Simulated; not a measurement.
**Quasiparticle gap of SnSSe/SnSSe (1T multilayer)**

How far does one-shot GW move the PBE gap of SnSSe/SnSSe (1T multilayer)?

Method: PBE, then G0W0 on it, plane waves, PAW.

## Step 1: The structure

The cell holds 6 atoms: 2 Sn, 2 S and 2 Se. Its edges and angles: a = 3.785 Å, b = 3.785 Å, c = 45.300 Å, α = 90.0°, β = 90.0°, γ = 120.0°. Regions: layer 1 (SnSSe), 3 atoms (1 Sn, 1 S and 1 Se); layer 2 (SnSSe), 3 atoms (1 Sn, 1 S and 1 Se). Vacuum lies along c.

The start is a generated structure, not a measured one. At the settings of the band run the largest force is still 0.10 eV/Å. The Coulomb interaction is cut off across the vacuum.

## Step 2: Relaxing the structure

A relaxation at this level of theory: leftover forces would pass straight into the levels.

This step: DFT, PBE-D3(BJ), plane waves, PAW; PAW set soft_1.

Input file input.yaml:

```yaml
crystal:
  lattice:
    - [3.785, 0.0, 0.0]
    - [-1.8925, 3.2779061533, 0.0]
    - [0.0, 0.0, 45.3]
  atoms:
    - { symbol: Sn, position: [0.0, 0.0, 0.4332229581] }
    - { symbol: S, position: [0.3333333333, 0.6666666667, 0.4663355408] }
    - { symbol: Se, position: [0.6666666667, 0.3333333333, 0.4001103752] }
    - { symbol: Sn, position: [0.0, 0.0, 0.5667770419] }
    - { symbol: S, position: [0.3333333333, 0.6666666667, 0.5998896248] }
    - { symbol: Se, position: [0.6666666667, 0.3333333333, 0.5336644592] }
  periodic: [true, true, false]
kpoints:
  mp_grid: { grid: [6, 6, 1] }
hamiltonian:
  xc: pbe
  dispersion: d3bj
  pseudopotentials: { kind: paw, paw: { folder: soft_1 } }
scf:
  occupations: { method: fermi_dirac, width: 0.02 }
relax:
  f_tol: 0.01
  max_steps: 100
  cell: {}
```

Started as:

```sh
$ dft run input.yaml --threads 4 --pin off --max-ram 17510MiB --backend cpu --events-out ev --progress --plain --runs-dir out
```

Numbers of over 12 decimals in the logs are rounded to 6 here.

Log:

```text
Engine: dft, aarch64-unknown-linux-gnu
Pseudopotentials: kind: paw
Pseudopotential: Sn, paw, valence charge 14, recommended cutoff 420 eV (normal), soft_1/Sn.paw
Pseudopotential: S, paw, valence charge 6, recommended cutoff 420 eV (normal), soft_1/S.paw
Pseudopotential: Se, paw, valence charge 16, recommended cutoff 420 eV (normal), soft_1/Se.paw
Functional definition: PBE
  parameter kappa = 0.804
  parameter beta = 0.066725
  exchange = pbe_x(kappa = kappa, mu = beta*pi^2/3)
  correlation = pbe_c(beta = beta)
Crystal: 6 atoms, lattice volume = 562.031 Å³
Basis set: ecut = 420 eV, 10987 PW (Γ), exchange–correlation on 54×54×640 points (8 copies of the dense FFT grid, shifted against one another)
Bands: 44, of which v1, the nominal top of the filled ones, is band 36 counted from 1 (35 counted from 0)
Symmetry: 6 space group operations
Space group: P3m1 (ITA 156), of the structure as read, at distance tolerance 8.3e-5 Å
k-points: 7 of 36 (time reversal used)
Non-local potential: Sn, projectors of the file, l = 0: 2, l = 1: 2, l = 2: 2, l = 3: 1
Non-local potential: S, projectors of the file, l = 0: 2, l = 1: 2, l = 2: 1
Non-local potential: Se, projectors of the file, l = 0: 2, l = 1: 2, l = 2: 3, l = 3: 1
PAW form: soft (Blöchl's): semilocal exchange-correlation on the pseudo side does not see the compensation charge
PAW one-centre angular grid: Sn, 590 points (default); XC on 64 Gauss nodes
PAW one-centre angular grid: S, 110 points (default); XC on 64 Gauss nodes
PAW one-centre angular grid: Se, 590 points (default); XC on 64 Gauss nodes
Initial density: superposition of atomic densities (neutral atoms: chi_scale 0, normalization atom)
Initial wavefunctions: pseudopotential atomic-orbital guess
Functional: x = pbe(κ = 0.804, μ = 0.219515), c = pbe(β = 0.066725)
SCF iter   1: F=—  HF=-24795.373916 eV  |F-HF|=—  |Δ(HF+E_count)|=         —  Δρ=1.86e-2  dr2=3.69e0  ethr=3.10e-3  ⟨swp⟩=16.4  Hψ=2006  notcnv=0
preconditioner: auto → Resta (q_TF=auto, 1.937 Å⁻¹)  ε∞=1.5  [insulator: Δε(μ)=1.504 eV  Ē_g=15.428 eV  σ=0.020 eV  W_gap=1.00  n_scr=56 (ndim 8)  ℏωp=11.3 eV  f_vac=0.719  D(μ)=0.00/eV (n_scr^D=0)  ε∞_Penn≈1.5  vacuum switching on, ρ_ref=1.7e-2 e/Å³]
SCF iter   2: F=—  HF=-24795.419895 eV  |F-HF|=—  |Δ(HF+E_count)|=   4.60e-2  Δρ=1.58e-2  dr2=4.87e1  ethr=3.10e-3  ⟨swp⟩=5.3  Hψ=709  notcnv=0  defer=17  recentre
preconditioner: auto → LDOS  [insulator: Δε(μ)=0.077 eV  Ē_g=9.284 eV  σ=0.020 eV  W_gap=0.68  n_scr=56 (ndim 8)  ℏωp=8.9 eV  f_vac=0.721  D(μ)=9.08/eV (n_scr^D=24)  ε∞_Penn≈1.9  β→1.0]
SCF iter   3: F=—  HF=-24794.845616 eV  |F-HF|=—  |Δ(HF+E_count)|=   5.74e-1  Δρ=1.23e-2  dr2=1.53e0  ethr=3.10e-3  ⟨swp⟩=4.1  Hψ=550  notcnv=0  defer=18
SCF iter   4: F=—  HF=-24794.656977 eV  |F-HF|=—  |Δ(HF+E_count)|=   1.89e-1  Δρ=4.64e-3  dr2=1.30e0  ethr=2.12e-3  ⟨swp⟩=3.7  Hψ=570  notcnv=0  defer=23
SCF iter   5: F=—  HF=-24794.502163 eV  |F-HF|=—  |Δ(HF+E_count)|=   1.55e-1  Δρ=1.76e-3  dr2=4.81e-2  ethr=1.80e-3  ⟨swp⟩=3.7  Hψ=445  notcnv=0  defer=23
SCF iter   6: F=—  HF=-24794.496398 eV  |F-HF|=—  |Δ(HF+E_count)|=   5.77e-3  Δρ=7.14e-4  dr2=4.12e-2  ethr=6.68e-5  ⟨swp⟩=4.4  Hψ=642  notcnv=0  defer=23
SCF iter   7: F=—  HF=-24794.495387 eV  |F-HF|=—  |Δ(HF+E_count)|=   1.01e-3  Δρ=4.28e-4  dr2=2.19e-2  ethr=5.72e-5  ⟨swp⟩=2.7  Hψ=325  notcnv=0  defer=23
SCF iter   8: F=—  HF=-24794.494274 eV  |F-HF|=—  |Δ(HF+E_count)|=   1.11e-3  Δρ=2.93e-4  dr2=1.45e-2  ethr=3.04e-5  ⟨swp⟩=2.6  Hψ=371  notcnv=0  defer=23
SCF iter   9: F=—  HF=-24794.493274 eV  |F-HF|=—  |Δ(HF+E_count)|=   1.00e-3  Δρ=1.98e-4  dr2=6.51e-3  ethr=2.01e-5  ⟨swp⟩=3.3  Hψ=420  notcnv=0  defer=20
SCF iter  10: F=—  HF=-24794.492211 eV  |F-HF|=—  |Δ(HF+E_count)|=   1.06e-3  Δρ=9.79e-5  dr2=1.67e-4  ethr=9.04e-6  ⟨swp⟩=4.1  Hψ=452  notcnv=0  defer=20
SCF iter  11: F=—  HF=-24794.492211 eV  |F-HF|=—  |Δ(HF+E_count)|=   1.32e-7  Δρ=4.44e-5  dr2=4.09e-5  ethr=2.32e-7  ⟨swp⟩=3.0  Hψ=570  notcnv=0  defer=20
SCF iter  12: F=—  HF=-24794.492270 eV  |F-HF|=—  |Δ(HF+E_count)|=   5.89e-5  Δρ=1.32e-5  dr2=1.81e-6  ethr=5.69e-8  ⟨swp⟩=2.9  Hψ=412  notcnv=0  defer=20
SCF iter  13: F=—  HF=-24794.492270 eV  |F-HF|=—  |Δ(HF+E_count)|=   9.31e-8  Δρ=4.90e-6  dr2=3.47e-7  ethr=2.51e-9  ⟨swp⟩=3.1  Hψ=591  notcnv=0  defer=20
SCF iter  14: F=-24794.492270 eV  HF=-24794.492270 eV  |F-HF|=5.07e-8  |Δ(HF+E_count)|=   1.02e-7  Δρ=1.65e-6  dr2=1.19e-8  ethr=1.39e-10  ⟨swp⟩=7.7  Hψ=1349  notcnv=0
SCF 1 converged in 14 iterations: F = -24794.492270 eV  dr2 = 1.19e-8
  greatest PAW one-centre occupation: 1.000 electrons in one spin orbital (limit 2), on the Se atom at site 5 (counted from 0), in its partial waves of l = 2
relax step   1: F+E_penalty+E_count = -24794.49227033 eV  Δ(F+E_penalty+E_count) = +0.000e0 eV  max|allowed force component| = 1.357e0 eV/Å  Δτ_max = 0.0000 Å  P = -0.203 N/m  Ω = 562.031 Å³  fix = [c, alpha, beta]  reactions: c -0.000 N/m  (14 SCF iters, dr2 threshold 1.00e-7 eV, accepted)
[...]
relax step   2: F+E_penalty+E_count = -24794.36333820 eV  Δ(F+E_penalty+E_count) = +1.289e-1 eV  max|allowed force component| = 1.729e0 eV/Å  Δτ_max = 0.1944 Å  P = -0.879 N/m  Ω = 550.834 Å³  energy of the carried Pulay correction = +2.190e-4 eV  fix = [c, alpha, beta]  (12 SCF iters, dr2 threshold 6.00e-7 eV, rejected (line search))
[...]
relax step   3: F+E_penalty+E_count = -24794.62342377 eV  Δ(F+E_penalty+E_count) = -1.312e-1 eV  max|allowed force component| = 8.319e-2 eV/Å  Δτ_max = 0.0929 Å  P = -0.867 N/m  Ω = 556.952 Å³  energy of the carried Pulay correction = +9.882e-5 eV  fix = [c, alpha, beta]  reactions: c -0.000 N/m  (15 SCF iters, accepted)
[...]
relax step   4: F+E_penalty+E_count = -24794.62503794 eV  Δ(F+E_penalty+E_count) = -1.614e-3 eV  max|allowed force component| = 1.175e-1 eV/Å  Δτ_max = 0.0974 Å  P = +0.051 N/m  Ω = 551.891 Å³  energy of the carried Pulay correction = +1.982e-4 eV  fix = [c, alpha, beta]  reactions: c +0.000 N/m  (8 SCF iters, dr2 threshold 5.18e-7 eV, accepted)
[...]
relax step   5: F+E_penalty+E_count = -24794.62562898 eV  Δ(F+E_penalty+E_count) = -5.910e-4 eV  max|allowed force component| = 1.248e-1 eV/Å  Δτ_max = 0.0344 Å  P = +0.197 N/m  Ω = 553.951 Å³  energy of the carried Pulay correction = +1.576e-4 eV  fix = [c, alpha, beta]  reactions: c +0.000 N/m  (7 SCF iters, dr2 threshold 6.00e-7 eV, accepted)
[...]
relax step   6: F+E_penalty+E_count = -24794.62804407 eV  Δ(F+E_penalty+E_count) = -2.415e-3 eV  max|allowed force component| = 6.601e-3 eV/Å  Δτ_max = 0.0426 Å  P = -0.028 N/m  Ω = 552.807 Å³  energy of the carried Pulay correction = +1.801e-4 eV  fix = [c, alpha, beta]  reactions: c -0.000 N/m  (7 SCF iters, dr2 threshold 6.00e-7 eV, accepted)
[...]
relax step   7: F+E_penalty+E_count = -24794.62787077 eV  Δ(F+E_penalty+E_count) = +1.733e-4 eV  max|allowed force component| = 6.425e-3 eV/Å  Δτ_max = 0.0000 Å  P = -0.029 N/m  Ω = 552.807 Å³  fix = [c, alpha, beta]  reactions: c -0.000 N/m  stress off target by 2.90e-2 N/m on what of the cell is left free  SCF on the basis re-selected at this cell (its energy is not comparable with the rows above)  (9 SCF iters)
basis re-selected at this cell: Δ(F+E_penalty+E_count) = +1.733e-4 eV, ΔP = -0.001 N/m vs the last step (what re-selecting the basis moved, of the pressure what is left beyond the Pulay correction that the steps carried, after the strain that the cell walked since its last selection, with what the two solves' SCF thresholds leave and, on support functions, any second-order correction that the steps lacked; it is no m [...]
SCF converged after 9 iterations
Free energy (F): -24794.627871 eV
Harris-Foulkes:  -24794.627871 eV  (|F-HF|=4.62e-10)
Internal energy: -24794.627871 eV  (E = F + TS)
E sigma→0 (E₀):  -24794.627871 eV
Fermi energy:    -5.711594 eV
--- Per-component energies (eV) ---
  E_band       = -1960.809928
  E_kinetic    = 768.238025
  E_local      = -302253.373772  (includes V_loc(G=0)·N_el)
  E_nonlocal   = -349.526720
  E_hartree    = 150713.537617
  E_xc         = -597.539392
  E_vxc        = -504.085647  (∫ρ·V_xc dr)
  E_paw        = -14220.597203  (= ΣΔE_a)
  E_vpaw       = -1049.136674  (= ΣTr[D̂ρ^β])
  E_aug_tail   = -0.000167  (compensation charges beyond the density's cutoff)
  E_ewald      = 141146.385624
  E_disp       = -1.751883  (pairwise vdW)
  E_smearing   = -0.000000  (= −TS)
  E_closure    = -0.000000  (closes the sum)
  Σ components = -24794.627871   (vs F -24794.627871, Δ=0.00e0)
--- Forces (eV/Å), atoms counted from 1 ---
  atom   1  Sn    -0.00000000     0.00000000     0.00642547
  atom   2  S     -0.00000000    -0.00000000    -0.00570147
  atom   3  Se     0.00000000     0.00000000     0.00082503
  atom   4  Sn     0.00000000     0.00000000     0.00479420
  atom   5  S     -0.00000000    -0.00000000    -0.00596687
  atom   6  Se     0.00000000     0.00000000    -0.00037614
  max |Σ_I F_I| component: 2.27e-7 eV/Å
--- 2D stress c σ (N/m, compression-positive) ---
       -0.028963       0.000000      -0.000000
        0.000000      -0.028963      -0.000000
       -0.000000      -0.000000      -0.000000
  P = ½ c Tr σ = -0.0290 N/m
--- Relaxed structure (6 steps of the walk, 5 accepted, 1 SCFs on fresh bases) ---
  F+E_penalty+E_count = -24794.62787077 eV   max|allowed force component| = 6.425e-3 eV/Å   (the final SCF, on the basis selected at the relaxed cell)
  cell:  # Å, volume = 552.8071 Å³
    - [3.753811, -1.1542323327308438e-18, 0]
    - [-1.876905, 3.250896, 0]
    - [0, 0, 45.3]
  atoms:
    - { symbol: Sn, position: [3.668207680284656e-18, 0, 0.435984] }
    - { symbol: S, position: [0.333333, 0.666667, 0.468213] }
    - { symbol: Se, position: [0.666667, 0.333333, 0.400328] }
    - { symbol: Sn, position: [-6.512050547716631e-19, 0, 0.566287] }
    - { symbol: S, position: [0.333333, 0.666667, 0.598519] }
    - { symbol: Se, position: [0.666667, 0.333333, 0.530670] }
```

It took 38 s on 4 threads of Arm Neoverse V1, shared host; peak memory 0.95 GiB.

The steps of the relaxation:

| step | energy less that of the first step (eV) | largest force component (eV/Å) | volume (Å³) |
| --- | --- | --- | --- |
| 1 | 0.0000 | 1.3572 | 562.03 |
| 2 | 0.1289 | 1.7292 | 550.83 |
| 3 | -0.1312 | 0.0832 | 556.95 |
| 4 | -0.1328 | 0.1175 | 551.89 |
| 5 | -0.1334 | 0.1248 | 553.95 |
| 6 | -0.1358 | 0.0066 | 552.81 |
| 7* | -0.1356 | 0.0064 | 552.81 |

Relaxation steps marked * repeat the geometry before them on a plane-wave basis chosen anew for their cell, so energy and pressure can jump there. Relaxation step 2 was tried and not accepted.

The run keeps the 6 symmetry operations that it works with, so distortions that break them were not tested.

| cell as run | before | after | change |
| --- | --- | --- | --- |
| a (Å) | 3.785 | 3.754 | -0.8 % |
| b (Å) | 3.785 | 3.754 | -0.8 % |

The atoms that moved most (Å, along periodic axes as changes of fractional coordinates times the final cell, across vacuum about the mean position):

| atom | dx | dy | dz | length |
| --- | --- | --- | --- | --- |
| Se6 | 0.000 | 0.000 | -0.136 | 0.136 |
| Sn1 | 0.000 | 0.000 | 0.125 | 0.125 |
| S2 | 0.000 | 0.000 | 0.085 | 0.085 |
| S5 | 0.000 | 0.000 | -0.062 | 0.062 |
| Sn4 | 0.000 | 0.000 | -0.022 | 0.022 |
| Se3 | 0.000 | 0.000 | 0.010 | 0.010 |

Final coordinates:

```xyz
6
Lattice="3.7538 0.0000 0.0000 -1.8769 3.2509 0.0000 0.0000 0.0000 45.3000" Properties=species:S:1:pos:R:3
Sn    0.0000    0.0000   19.7501
S     0.0000    2.1673   21.2100
Se    1.8769    1.0836   18.1349
Sn    0.0000    0.0000   25.6528
S     0.0000    2.1673   27.1129
Se    1.8769    1.0836   24.0394
```

## Step 3: The PBE band structure

Levels along a band path, at the cheap level, show where the edges lie and whether the meshes to come will hold them.

This step: DFT, PBE, plane waves, PAW; PAW set soft_1.

The cell differs from the one that the last finished run ended in (c 45.300 → 41.200 Å).

Input file input.yaml:

```yaml
crystal:
  lattice:
    - [3.7538107982, 0.0, 0.0]
    - [-1.8769053991, 3.2508955122, 0.0]
    - [0.0, 0.0, 41.2]
  atoms:
    - { symbol: Sn, position: [0.0, 0.0, 0.4302469674] }
    - { symbol: S, position: [0.3333333333, 0.6666666667, 0.4656831609] }
    - { symbol: Se, position: [0.6666666667, 0.3333333333, 0.391043092] }
    - { symbol: Sn, position: [0.0, 0.0, 0.5735173922] }
    - { symbol: S, position: [0.3333333333, 0.6666666667, 0.608956908] }
    - { symbol: Se, position: [0.6666666667, 0.3333333333, 0.5343560143] }
  periodic: [true, true, false]
kpoints:
  mp_grid: { grid: [6, 6, 1] }
  band_path:
    path:
      - [0, 0, 0]
      - [0.5, 0, 0]
      - [0.3333333333333, 0.3333333333333, 0]
      - [0, 0, 0]
    npoints: 10
hamiltonian:
  xc: pbe
  pseudopotentials: { kind: paw, paw: { folder: soft_1 } }
scf:
  occupations: { method: fermi_dirac, width: 0.02 }
  n_extra_bands: 6
output:
  eigenvalues: true
  forces: true
  stress: true
  write_density: true
  write_potential: true
  elf: true
  volumetric_format: npy
```

Log:

```text
[...]
Crystal: 6 atoms, lattice volume = 502.774 Å³
Basis set: ecut = 420 eV, 9893 PW (Γ), exchange–correlation on 54×54×576 points (8 copies of the dense FFT grid, shifted against one another)
Bands: 42, of which v1, the nominal top of the filled ones, is band 36 counted from 1 (35 counted from 0)
Symmetry: 6 space group operations
[...]
k-points: 7 of 36 (time reversal used)
[...]
SCF iter   1: F=—  HF=-24793.673367 eV  |F-HF|=—  |Δ(HF+E_count)|=         —  Δρ=1.91e-2  dr2=2.99e0  ethr=3.10e-3  ⟨swp⟩=17.9  Hψ=1951  notcnv=0
[...]
SCF iter  13: F=-24792.875986 eV  HF=-24792.875986 eV  |F-HF|=1.92e-8  |Δ(HF+E_count)|=   1.70e-7  Δρ=2.18e-6  dr2=4.42e-8  ethr=1.39e-10  ⟨swp⟩=26.1  Hψ=3333  notcnv=0
SCF 1 converged in 13 iterations: F = -24792.875986 eV  dr2 = 4.42e-8
[...]
NSCF: frozen V_eff on 31 k-points
SCF converged after 13 iterations
Free energy (F): -24792.875986 eV
[...]
Internal energy: -24792.875986 eV  (E = F + TS)
E sigma→0 (E₀):  -24792.875986 eV
Fermi energy:    -5.711692 eV
[...]
--- Forces (eV/Å), atoms counted from 1 ---
  atom   1  Sn    -0.00000000    -0.00000000    -0.06157628
  atom   2  S      0.00000000     0.00000000    -0.02361267
  atom   3  Se    -0.00000000    -0.00000000    -0.09621806
  atom   4  Sn     0.00000000    -0.00000000     0.07094405
  atom   5  S      0.00000000     0.00000000     0.08072700
  atom   6  Se     0.00000000    -0.00000000     0.02972924
  max |Σ_I F_I| component: 6.72e-6 eV/Å
--- 2D stress c σ (N/m, compression-positive) ---
        2.382541       0.000000       0.000000
        0.000000       2.382541       0.000000
        0.000000       0.000000       0.000000
  P = ½ c Tr σ = 2.3825 N/m
--- Band table (eV; the first three rows and the last of 7) ---
  k-point 0: bands = [... 32 lower, -6.2835, -6.2835, -6.1163, -6.1163, -4.6999, -3.9077, -2.9820, -2.7161, ... 2 higher]
  k-point 1: bands = [... 32 lower, -7.3092, -6.5491, -6.3871, -6.1636, -4.0117, -3.6982, -2.2188, -1.8500 (-1.8500°), ... 2 higher]
  k-point 2: bands = [... 32 lower, -7.2343, -6.7281, -6.6599, -6.3711, -4.8778, -4.4979, -1.9829, -1.6683, ... 2 higher]
  k-point 6: bands = [... 32 lower, -7.5737, -7.4116, -6.8465, -6.7221, -4.5350, -3.8688, -1.1267, -1.0187, ... 2 higher]
  ° read free of the cell's end (the report's vacuum.weakly_bound_levels)
```

The job ended after 17 s (4 threads; peak memory 1 GiB; 66 s of CPU time).

In the SCF lines HF is the Harris–Foulkes energy and dr2 the Hartree energy of the density residual, in eV; the loop may stop once dr2 is under the threshold and the program's other checks hold. Hψ counts applications of the Hamiltonian.

This step gave:

```
filled bands                    : 36
gap                             : 0.8119 eV
valence top at                  : k = (0.050, 0.000, 0.000)
conduction bottom at            : M
least direct gap                : 1.180 eV
cell height                     : 41.2 Å
thickness between outer atoms   : 8.978 Å
ionisation potential (top face) : 6.382 eV
electron affinity (top face)    : 5.570 eV
```

The gap is indirect, with the least direct gap 0.37 eV higher.

Electronic bands along the path, in eV, zero at the top of the highest nominally filled band:

| point | band 33 | band 34 | band 35 | band 36 | band 37 | band 38 | band 39 | band 40 |
| --- | --- | --- | --- | --- | --- | --- | --- | --- |
| Γ | -0.17 | -0.17 | 0.00 | 0.00 | 1.42 | 2.21 | 3.13 | 3.40 |
| halfway | -1.26 | -0.48 | -0.41 | -0.14 | 1.69 | 2.13 | 4.07 | 4.50 |
| M | -1.13 | -0.78 | -0.68 | -0.37 | 0.81 | 1.12 | 4.00 | 4.30 |
| halfway | -1.29 | -1.18 | -0.80 | -0.58 | 1.54 | 1.77 | 4.89 | 5.10 |
| K | -1.46 | -1.30 | -0.73 | -0.61 | 1.58 | 2.25 | 4.99 | 5.10 |
| halfway | -1.24 | -1.12 | -0.64 | -0.28 | 2.11 | 2.31 | 4.74 | 4.93 |
| Γ | -0.17 | -0.17 | 0.00 | 0.00 | 1.42 | 2.21 | 3.13 | 3.40 |

Electrostatic potential energy in the ca plane at fractional y = 0.000, with atoms of Sn within 0.2 Å of it. With pseudopotentials it is smooth inside the atoms' cores, unlike the true potential.

Values in eV, 6 rows by 16 columns, each cell a mean:
```
  0   0   0   0   0   0  -1  -5 -24 -24  -6  -1  -1  -7 -23 -24
  0   0   0   0   0   0  -2  -5 -14 -15  -4  -1  -2  -5 -15 -13
  0   0   0   0   0   0  -3  -8  -5  -5  -6  -2  -3  -7  -4  -5
  0   0   0   0   0   0  -3  -7  -6  -6  -5  -2  -3  -6  -6  -6
  0   0   0   0   0   0  -1  -4 -21 -22  -4  -1  -1  -5 -22 -20
  0   0   0   0   0   0  -1  -6 -20 -20  -7  -1  -1  -7 -19 -21
```
Columns run along c (16.0 Å, from fractional 0.22 to 0.60 of the cell; values clipped at the 3rd and 97th percentile), rows up along a (3.8 Å). Atoms in or near the plane, at fractional coordinates: Sn at (0.43, 0.00), Sn at (0.57, 0.00).

Valence density in the ca plane at fractional y = 0.000, with atoms of Sn within 0.2 Å of it. It is the smooth field of the valence electrons, not physical close to the nuclei.

Values in units of 1e0 e/Å³, 6 rows by 16 columns, each cell a mean:
```
0.0 0.0 0.0 0.0 0.0 0.0 0.0 0.1 3.2 3.6 0.1 0.0 0.0 0.2 3.9 2.9
0.0 0.0 0.0 0.0 0.0 0.0 0.1 0.2 0.4 0.4 0.2 0.1 0.1 0.2 0.4 0.4
0.0 0.0 0.0 0.0 0.0 0.0 0.1 0.3 0.2 0.2 0.3 0.1 0.2 0.3 0.2 0.2
0.0 0.0 0.0 0.0 0.0 0.0 0.1 0.3 0.2 0.2 0.3 0.1 0.1 0.3 0.2 0.2
0.0 0.0 0.0 0.0 0.0 0.0 0.0 0.2 0.8 0.9 0.2 0.0 0.1 0.2 0.9 0.7
0.0 0.0 0.0 0.0 0.0 0.0 0.0 0.1 4.6 5.1 0.1 0.0 0.0 0.2 5.5 4.1
```
Columns run along c (16.0 Å, from fractional 0.22 to 0.60 of the cell), rows up along a (3.8 Å). Atoms in or near the plane, at fractional coordinates: Sn at (0.43, 0.00), Sn at (0.57, 0.00).

(Part 1 of 2 ends here.)

[Paths, hosts, dates, memory and timing lines, banners, echoed tables and standing remarks are left out of the program output.]

[Logs are printed without paths, hosts, clocks, repeated set-up lines and the standing remarks that a program may print on its own settings, such as how far it seeks lower states.]

[Runs of the session that timed out or met a known fault of the program may be left out.]

[Cells called generated may have been cut or substituted from an entry of the Crystallography Open Database or the Materials Project.]

[Hosts, paths, dates, database ids (printed as entryN), source tags and the programs' standing remarks are cut or masked in the printed files.]
